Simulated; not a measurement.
# Phonon-limited resistivity of MnS (Fm-3m), part 4 of 5

Each step names its level of theory.

So far, resistivity at 300 K (μΩ cm): step 4 (coupling and resistivity: q 2×2×2, k 6×6×6, scattering 8×8×8) 21.7; step 5 (k-mesh 8×8×8, scattering mesh 12×12×12) 21.3; step 7 (k-mesh 8×8×8, scattering mesh 20×20×20) 20.7. Also log mean phonon energy ħω_log, spin down (meV): step 4 18.6; step 5 18.9; step 7 19.0. The relaxed cell has a = 5.119 Å (conventional setting).

## 8. Electron–phonon run: q 3×3×3, k 9×9×9, scattering 16×16×16

Level of this step: DFT PBE, scalar-relativistic, plane waves, PAW; PAW set soft_1.

The next rung changes the q mesh, which sets the reach of the force constants and couplings; the k mesh of the density and its response; the scattering mesh, which samples the Fermi surface.

input.yaml

```yaml
crystal:
  lattice:
    - [0.0, 2.5594052549, 2.5594052549]
    - [2.5594052549, 0.0, 2.5594052549]
    - [2.5594052549, 2.5594052549, 0.0]
  atoms:
    - { symbol: Mn, position: [0.0, 0.0, 0.0], spin: 4.5 }
    - { symbol: S, position: [0.5, 0.5, 0.5], spin: 0.16 }
kpoints:
  mp_grid: { grid: [9, 9, 9] }
hamiltonian:
  xc: pbe
  pseudopotentials: { kind: paw, paw: { folder: soft_1 } }
scf:
  occupations: { method: gaussian, width: 0.15 }
output:
  eigenvalues: true
  populations: true
magnetization:
  spin_polarized: true
phonons:
  method: dfpt
  qmesh: [3, 3, 3]
  temperatures: { t_max: 1000, t_step: 50 }
  qpath:
    path:
      - [[0.0, 0.0, 0.0], [0.5, 0.0, 0.5], [0.625, 0.25, 0.625]]
      - [[0.375, 0.375, 0.75], [0.0, 0.0, 0.0], [0.5, 0.5, 0.5], [0.5, 0.25, 0.75], [0.5, 0.0, 0.5]]
    npoints: 10
  electrical_resistivity:
    mesh: [16, 16, 16]
    temperatures: [20.0, 50.0, 77.0, 100.0, 150.0, 200.0, 300.0, 400.0, 600.0, 800.0]
```

Run with:

```sh
$ dft run input.yaml --threads 8 --pin off --max-ram 20480MiB --backend cpu --events-out ev --progress --plain --runs-dir out
```

Numbers of over 12 decimals in the logs are rounded to 6 here.

Log:

```text
[...]
Crystal: 2 atoms, lattice volume = 33.531 Å³
Basis set: ecut = 420 eV, 645 PW (Γ), exchange–correlation on 50×50×50 points (8 copies of the dense FFT grid, shifted against one another)
Bands: 17, of which v1, the nominal top of the filled ones, is band 11 counted from 1 (10 counted from 0)
Symmetry: 48 space group operations
[...]
k-points: 35 of 729
[...]
Starting moments: Σ|m| = 4.66 μB on 2 of 2 sites
[...]
SCF 1 converged in 11 iterations: F = -4801.844076 eV  dr2 = 5.83e-9
[...]
SCF iter   6: F=-4801.844076 eV  HF=-4801.844076 eV  |F-HF|=9.09e-13  |Δ(HF+E_count)|=  2.73e-12  Δρ=2.79e-8 (↑2.79e-8 ↓1.09e-8)  dr2=3.92e-13  dr2_m=7.65e-14  M=4.571 μB ∫|m|=4.571 μB  ethr=1.00e-12  ⟨swp⟩=4.1  Hψ=4307  notcnv=0
SCF 2 converged in 6 iterations: F = -4801.844076 eV  dr2 = 3.92e-13
[...]
SCF iter   5: F=-4801.844076 eV  HF=-4801.844076 eV  |F-HF|=1.82e-12  |Δ(HF+E_count)|=    0.00e0  Δρ=1.31e-7 (↑1.31e-7 ↓8.33e-8)  dr2=4.91e-12  dr2_m=1.72e-12  M=4.571 μB ∫|m|=4.571 μB  ethr=1.00e-12  ⟨swp⟩=2.1  Hψ=2112  notcnv=0
SCF 3 converged in 5 iterations: F = -4801.844076 eV  dr2 = 4.91e-12
[...]
SCF iter   6: F=-4801.844076 eV  HF=-4801.844076 eV  |F-HF|=9.09e-13  |Δ(HF+E_count)|=  2.73e-12  Δρ=2.78e-8 (↑2.78e-8 ↓1.07e-8)  dr2=3.70e-13  dr2_m=7.78e-14  M=4.571 μB ∫|m|=4.571 μB  ethr=1.00e-12  ⟨swp⟩=1.5  Hψ=2710  notcnv=0
SCF 4 converged in 6 iterations: F = -4801.844076 eV  dr2 = 3.70e-13
[...]
SCF converged after 6 iterations
Magnetization: 4.5713 μB (12.7857 up, 8.2143 down)
Absolute magnetization: 4.5714 μB (∫|ρ↑−ρ↓|, with the PAW one-centre terms)
[...]
Per-site moments (μB) at R_I (Å): [(4.082209, 1.055755), (0.136113, 1.055755)]
Free energy (F): -4801.844076 eV
[...]
Internal energy: -4801.832220 eV  (E = F + TS)
E sigma→0 (E₀):  -4801.838148 eV
Entropy (-TS):   -0.011856 eV (-5.928 meV/atom)
Fermi energy:    11.096285 eV
[...]
--- Band table (eV; the first three rows and the last of 70) ---
  k-point 0 ↑: bands = [... 7 lower, 7.6901, 7.7942, 7.7942, 9.1127, 9.1127, 9.1127, 13.1626, 19.6781, ... 2 higher]
  k-point 1 ↑: bands = [... 7 lower, 7.3685, 7.7690, 7.7690, 8.6836, 9.5917, 9.5917, 13.9279, 18.7346, ... 2 higher]
  k-point 2 ↑: bands = [... 7 lower, 6.7616, 7.9308, 7.9308, 8.4836, 10.3939, 10.3939, 14.8464, 18.1052, ... 2 higher]
  k-point 34 ↓: bands = [... 7 lower, 6.8617, 11.8140, 12.1186, 12.3085, 12.5826, 12.7146, 16.7905, 18.4319, ... 2 higher]
[...]
ASR residual: 1.386e-5 → 0.000e0 eV/Å²; symmetrization residual: 2.517e-8 eV/Å²
  ASR residual per site (eV/Å²): 8.23e-6 1.39e-5
  Γ frequencies (cm⁻¹): 0.00 0.00 0.00 214.44 214.44 214.44
--- Phonons (arbitrary-q DFPT): 4 irreducible q on the 3×3×3 mesh ---
[...]
interpolated dispersion: 62 rows × 6 modes
[...]
--- Electrical resistivity: potentials and phonons of a 3×3×3 supercell ---
[...]
at the Fermi level of each mesh (of a tensor a third of its trace):
[...]
16×16×16     up              0.4848              3.8328    0.4160    0.4744          16.805
       16×16×16   down              0.4682              2.9775    0.3580    0.4337          17.981
          8×8×8     up              0.4546              3.7346    0.3875    0.4519          17.378
          8×8×8   down              0.4672              2.8931    0.3408    0.4170          18.051
          4×4×4     up              0.3468              2.7058    0.2236    0.3602          17.933
          4×4×4   down              0.4130              2.4815    0.2471    0.3078          18.646
  resistivity on the deck's mesh, µΩ·cm:
[...]
20.00     1.7641e-2              no     1.7641e-2     1.7641e-2     1.7641e-2       3.2041e-2         2.5289e-2
     50.00     7.9094e-1              no     7.9093e-1     7.9093e-1     7.9094e-1        1.0998e0         8.1960e-1
     77.00      2.6254e0             yes      2.6254e0      2.6254e0      2.6254e0        3.1225e0          2.4962e0
    100.00      4.6278e0             yes      4.6278e0      4.6278e0      4.6278e0        5.1297e0          4.2317e0
    150.00      9.2072e0             yes      9.2072e0      9.2072e0      9.2072e0        9.6022e0          8.1430e0
    200.00      1.3617e1             yes      1.3617e1      1.3617e1      1.3617e1        1.3969e1          1.1927e1
    300.00      2.2010e1             yes      2.2010e1      2.2010e1      2.2010e1        2.2444e1          1.9175e1
    400.00      3.0159e1             yes      3.0159e1      3.0159e1      3.0159e1        3.0788e1          2.6238e1
    600.00      4.6248e1             yes      4.6248e1      4.6248e1      4.6248e1        4.7527e1          4.0212e1
    800.00      6.2304e1             yes      6.2304e1      6.2304e1      6.2304e1        6.4630e1          5.4179e1
[...]
vibrations of 27 cells: unjudged by the run; compare a larger repeat
[...]
--- Löwdin populations: 2 sites ---
  site symbol       q [e]    m [muB]
     0     Mn     14.0321     4.3379
     1      S      6.8041     0.1996
  spilling = 0.007802 (of n_electrons = 21.000000)
```

Wall time 60 s (8 threads of Arm Neoverse V2, shared host); peak memory 1.3 GiB.

This step gave:

- magnetization: 4.571 μB
- absolute magnetization: 4.571 μB
- site moments: 4.082, 0.1361 μB
- zero point energy: 0.06345 eV/cell
- highest frequency, solved or plainly interpolated: 279.1 cm⁻¹
- Debye temperature (second moment): 336 K
- resistivity at 300 K: 22.01 μΩ cm
- resistivity times mean free path: 11.99, 11.99, 11.99 × 10⁻¹⁶ Ω m² (xx, yy, zz)
- coupling λ by branch: 0.0666, 0.0807, 0.102, 0.0612, 0.0361, 0.041 (branches by rank of frequency)
- coupling constant λ, spin up: 0.416
- coupling constant λ, spin down: 0.358
- log mean phonon energy ħω_log, spin up: 16.8 meV
- log mean phonon energy ħω_log, spin down: 17.98 meV
- density of states at the Fermi level, spin up: 0.4848 states/eV a spin and cell
- density of states at the Fermi level, spin down: 0.4682 states/eV a spin and cell
- transport coupling constant λ_tr, spin up: 0.4744, 0.4744, 0.4744 (xx, yy, zz)

Phonon-limited, linearised Boltzmann equation on a 16x16x16 mesh. Resistivity, along x against temperature:

```tsv
temperature (K)	resistivity, along x (μΩ cm)
20	0.0176
50	0.791
77	2.62
100	4.63
150	9.21
200	13.6
300	22.0
400	30.2
600	46.2
800	62.3
```

By its own test the run is not converged in the mesh. λ = 0.388 and 22.0 μΩ cm at 300 K, against 0.382 and 21.3 in the run with q 2×2×2, k 8×8×8, scattering 12×12×12 (+1.3 % and +3.4 %).

## 9. Resistivity: q 4×4×4, k 12×12×12, scattering 20×20×20

The next rung changes the q mesh, which sets the reach of the force constants and couplings; the k mesh of the density and its response; the scattering mesh, which samples the Fermi surface.

Changes to input.yaml since step 8:

```diff
@@ -9,3 +9,3 @@
 kpoints:
-  mp_grid: { grid: [9, 9, 9] }
+  mp_grid: { grid: [12, 12, 12] }
 hamiltonian:
@@ -22,3 +22,3 @@
   method: dfpt
-  qmesh: [3, 3, 3]
+  qmesh: [4, 4, 4]
   temperatures: { t_max: 1000, t_step: 50 }
@@ -30,3 +30,3 @@
   electrical_resistivity:
-    mesh: [16, 16, 16]
+    mesh: [20, 20, 20]
     temperatures: [20.0, 50.0, 77.0, 100.0, 150.0, 200.0, 300.0, 400.0, 600.0, 800.0]
```

Log:

```text
[...]
Crystal: 2 atoms, lattice volume = 33.531 Å³
Basis set: ecut = 420 eV, 645 PW (Γ), exchange–correlation on 50×50×50 points (8 copies of the dense FFT grid, shifted against one another)
Bands: 17, of which v1, the nominal top of the filled ones, is band 11 counted from 1 (10 counted from 0)
Symmetry: 48 space group operations
[...]
k-points: 72 of 1728
[...]
Starting moments: Σ|m| = 4.66 μB on 2 of 2 sites
[...]
SCF 1 converged in 11 iterations: F = -4801.845841 eV  dr2 = 6.14e-9
[...]
SCF iter   6: F=-4801.845841 eV  HF=-4801.845841 eV  |F-HF|=0.00e0  |Δ(HF+E_count)|=  7.28e-12  Δρ=3.06e-8 (↑3.06e-8 ↓1.64e-8)  dr2=5.25e-13  dr2_m=1.08e-13  M=4.523 μB ∫|m|=4.523 μB  ethr=1.00e-12  ⟨swp⟩=4.3  Hψ=9321  notcnv=0
SCF 2 converged in 6 iterations: F = -4801.845841 eV  dr2 = 5.25e-13
[...]
SCF iter   5: F=-4801.845841 eV  HF=-4801.845841 eV  |F-HF|=4.55e-12  |Δ(HF+E_count)|=    0.00e0  Δρ=1.39e-7 (↑1.39e-7 ↓7.39e-8)  dr2=5.31e-12  dr2_m=1.63e-12  M=4.523 μB ∫|m|=4.523 μB  ethr=1.00e-12  ⟨swp⟩=2.0  Hψ=4435  notcnv=0
SCF 3 converged in 5 iterations: F = -4801.845841 eV  dr2 = 5.31e-12
[...]
SCF iter   6: F=-4801.845841 eV  HF=-4801.845841 eV  |F-HF|=0.00e0  |Δ(HF+E_count)|=  7.28e-12  Δρ=3.04e-8 (↑3.04e-8 ↓1.60e-8)  dr2=4.86e-13  dr2_m=1.10e-13  M=4.523 μB ∫|m|=4.523 μB  ethr=1.00e-12  ⟨swp⟩=1.8  Hψ=5905  notcnv=0
SCF 4 converged in 6 iterations: F = -4801.845841 eV  dr2 = 4.86e-13
[...]
SCF converged after 6 iterations
Magnetization: 4.5226 μB (12.7613 up, 8.2387 down)
Absolute magnetization: 4.5232 μB (∫|ρ↑−ρ↓|, with the PAW one-centre terms)
[...]
Per-site moments (μB) at R_I (Å): [(4.052543, 1.055755), (0.126805, 1.055755)]
Free energy (F): -4801.845841 eV
[...]
Internal energy: -4801.833413 eV  (E = F + TS)
E sigma→0 (E₀):  -4801.839627 eV
Entropy (-TS):   -0.012428 eV (-6.214 meV/atom)
Fermi energy:    11.122669 eV
[...]
--- Band table (eV; the first three rows and the last of 144) ---
  k-point 0 ↑: bands = [... 7 lower, 7.7062, 7.8083, 7.8083, 9.1072, 9.1072, 9.1072, 13.1658, 19.6828, ... 2 higher]
  k-point 1 ↑: bands = [... 7 lower, 7.5272, 7.7602, 7.7602, 8.8160, 9.4097, 9.4097, 13.6388, 19.0481, ... 2 higher]
  k-point 2 ↑: bands = [... 7 lower, 7.0655, 7.8560, 7.8560, 8.5314, 9.9890, 9.9890, 14.5100, 18.2437, ... 2 higher]
  k-point 71 ↓: bands = [... 7 lower, 6.6529, 11.9911, 11.9911, 12.2303, 12.5578, 12.5620, 16.9964, 18.9444, ... 2 higher]
[...]
ASR residual: 1.715e-5 → 0.000e0 eV/Å²; symmetrization residual: 2.621e-8 eV/Å²
  ASR residual per site (eV/Å²): 1.16e-6 1.71e-5
  Γ frequencies (cm⁻¹): 0.00 0.00 0.00 215.74 215.74 215.74
--- Phonons (arbitrary-q DFPT): 8 irreducible q on the 4×4×4 mesh ---
[...]
interpolated dispersion: 62 rows × 6 modes
[...]
--- Electrical resistivity: potentials and phonons of a 4×4×4 supercell ---
[...]
at the Fermi level of each mesh (of a tensor a third of its trace):
[...]
20×20×20     up              0.4953              3.9213    0.4264    0.4825          16.523
       20×20×20   down              0.4805              3.0053    0.3848    0.4517          17.000
       10×10×10     up              0.5156              4.0102    0.4413    0.5073          16.971
       10×10×10   down              0.4815              2.9493    0.3731    0.4410          17.162
          5×5×5     up              0.4136              3.2053    0.3089    0.3815          16.865
          5×5×5   down              0.4437              2.6738    0.3118    0.3789          18.213
  resistivity on the deck's mesh, µΩ·cm:
[...]
20.00     2.0579e-2              no     2.0579e-2     2.0579e-2     2.0579e-2       3.5237e-2         3.7791e-2
     50.00     8.1614e-1              no     8.1614e-1     8.1614e-1     8.1614e-1        1.1150e0         8.8428e-1
     77.00      2.6503e0             yes      2.6503e0      2.6503e0      2.6503e0        3.1309e0          2.5901e0
    100.00      4.6459e0             yes      4.6459e0      4.6459e0      4.6459e0        5.1252e0          4.3397e0
    150.00      9.1962e0             yes      9.1962e0      9.1962e0      9.1962e0        9.5567e0          8.2630e0
    200.00      1.3572e1             yes      1.3572e1      1.3572e1      1.3572e1        1.3876e1          1.2054e1
    300.00      2.1896e1             yes      2.1896e1      2.1896e1      2.1896e1        2.2253e1          1.9317e1
    400.00      2.9981e1             yes      2.9981e1      2.9981e1      2.9981e1        3.0503e1          2.6402e1
    600.00      4.5977e1             yes      4.5977e1      4.5977e1      4.5977e1        4.7085e1          4.0454e1
    800.00      6.1981e1             yes      6.1981e1      6.1981e1      6.1981e1        6.4062e1          5.4542e1
[...]
vibrations of 64 cells: unjudged by the run; compare a larger repeat
[...]
--- Löwdin populations: 2 sites ---
  site symbol       q [e]    m [muB]
     0     Mn     14.0409     4.3055
     1      S      6.7951     0.1866
  spilling = 0.007812 (of n_electrons = 21.000000)
```

It took 3.9 min on 8 threads; peak memory 4 GiB.

Numbers from this step:

```
magnetization                                     : 4.523 μB
absolute magnetization                            : 4.523 μB
site moments                                      : 4.053, 0.1268 μB
zero point energy                                 : 0.06312 eV/cell
highest frequency, solved or plainly interpolated : 270.2 cm⁻¹
Debye temperature (second moment)                 : 334 K
resistivity at 300 K                              : 21.9 μΩ cm
resistivity times mean free path                  : 11.64, 11.64, 11.64 × 10⁻¹⁶ Ω m² (xx, yy, zz)
coupling λ by branch                              : 0.066, 0.0894, 0.109, 0.0645, 0.037, 0.0396 (branches by rank of frequency)
coupling constant λ, spin up                      : 0.4264
coupling constant λ, spin down                    : 0.3848
log mean phonon energy ħω_log, spin up            : 16.52 meV
log mean phonon energy ħω_log, spin down          : 17 meV
density of states at the Fermi level, spin up     : 0.4953 states/eV a spin and cell
density of states at the Fermi level, spin down   : 0.4805 states/eV a spin and cell
transport coupling constant λ_tr, spin up         : 0.4825, 0.4825, 0.4825 (xx, yy, zz)
```

Solved on the 4×4×4 mesh alone; all other wavevectors are interpolated. The phonon branches at the labelled points (cm⁻¹):

```tsv
point	branch 1	branch 2	branch 3	branch 4	branch 5	branch 6
Γ	0	0	0	216	216	216
halfway	75	75	140	213	223	223
X	92	92	118	237	237	270
halfway	97	104	118	231	236	268
U	109	118	134	213	236	261
jump to K	109	118	134	213	236	261
halfway	81	103	149	171	221	229
Γ	0	0	0	216	216	216
halfway	77	77	125	191	191	226
L	133	133	162	162	199	267
halfway	117	124	169	186	219	258
W	111	111	144	208	254	254
halfway	97	118	118	224	239	266
X	92	92	118	237	237	270
```

The phonon branches as a text plot (rows in cm⁻¹):

```
    265 |           *******                     ******      *****
    253 |         **       **                  *      ******
    242 |        *   **    *****              *         *   *****
    231 |       ***** *****    **           **         *      **
    220 |*******        **      **** *******          *     **
    208 | ******          *       ****   **          *   ***
    197 |                  *      **       *    *****  **
    186 |                   *    *          ** *    * *
    175 |                    ** *             **   ***
    163 |                   ****                ****  **
    152 |                  *    *            *          *
    141 |      ***                                       ***
    129 |    **   **     **  **  *          *   *******     **
    118 |           *********  *               *     ****  ******
    107 |              **** *** *             *          **** *
     96 |   *     ******       *  **       * *               ****
     84 |       **              **
     73 |      *                          * *
     62 |  * **                  ****      *
     51 |                         **     **
     39 |   *                       *
     28 | **                        **  **
     17 | *                          *  *
      6 |*                            **
         Γ           X  U|K            Γ         L        W     X
```

One curve a spin channel. The Eliashberg function α²F by phonon energy:

```tsv
phonon energy (meV)	α²F up	α²F tr up	α²F down	α²F tr down
1	1.3e-4	0	3.2e-5	0
2	0.00161	3.1e-4	9.1e-4	1.4e-5
3	0.00347	0.00109	0.00267	2.0e-4
4	0.00651	0.00287	0.00545	6.6e-4
5	0.0105	0.00665	0.00815	0.00158
6	0.0163	0.0136	0.0117	0.00326
7	0.0236	0.0231	0.0165	0.00602
8	0.0311	0.0335	0.0216	0.0101
9	0.0408	0.0465	0.0295	0.0172
10	0.0522	0.0602	0.0398	0.0282
11	0.0796	0.0873	0.0596	0.0486
12	0.204	0.167	0.0953	0.0776
13	0.230	0.214	0.130	0.112
14	0.295	0.283	0.196	0.193
15	0.244	0.240	0.182	0.225
16	0.0853	0.0927	0.145	0.195
17	0.0589	0.0580	0.143	0.166
18	0.0709	0.0723	0.278	0.439
19	0.0588	0.0723	0.261	0.430
20	0.0905	0.128	0.294	0.498
21	0.0683	0.107	0.130	0.199
22	0.104	0.164	0.156	0.243
23	0.138	0.216	0.122	0.158
24	0.175	0.266	0.141	0.183
25	0.218	0.315	0.124	0.131
26	0.205	0.275	0.110	0.117
27	0.319	0.442	0.131	0.131
28	0.235	0.315	0.137	0.148
29	0.278	0.362	0.194	0.195
30	0.175	0.239	0.124	0.126
31	0.146	0.201	0.0921	0.109
32	0.156	0.207	0.110	0.138
33	0.0281	0.0173	0.0266	0.0297
```

Resistivity, by row:

```tsv
T (K)	ρ_xx (μΩ cm)	ρ_yy	ρ_zz	ρ by Ziman's lowest order, mean	ρ by relaxation times, mean	within 2 % of the coarser mesh
20	0.02058	0.02058	0.02058	0.03524	0.03779	no
50	0.8161	0.8161	0.8161	1.115	0.8843	no
77	2.65	2.65	2.65	3.131	2.59	yes
100	4.646	4.646	4.646	5.125	4.34	yes
150	9.196	9.196	9.196	9.557	8.263	yes
200	13.57	13.57	13.57	13.88	12.05	yes
300	21.9	21.9	21.9	22.25	19.32	yes
400	29.98	29.98	29.98	30.5	26.4	yes
600	45.98	45.98	45.98	47.08	40.45	yes
800	61.98	61.98	61.98	64.06	54.54	yes
```

(Continued in part 5 of 5.)

[Logs are printed without paths, hosts, clocks, repeated set-up lines and the standing remarks that a program may print on its own settings, such as how far it seeks lower states.]

[Hosts, paths, dates, database ids (printed as entryN), source tags and the programs' standing remarks are cut or masked in the printed files.]
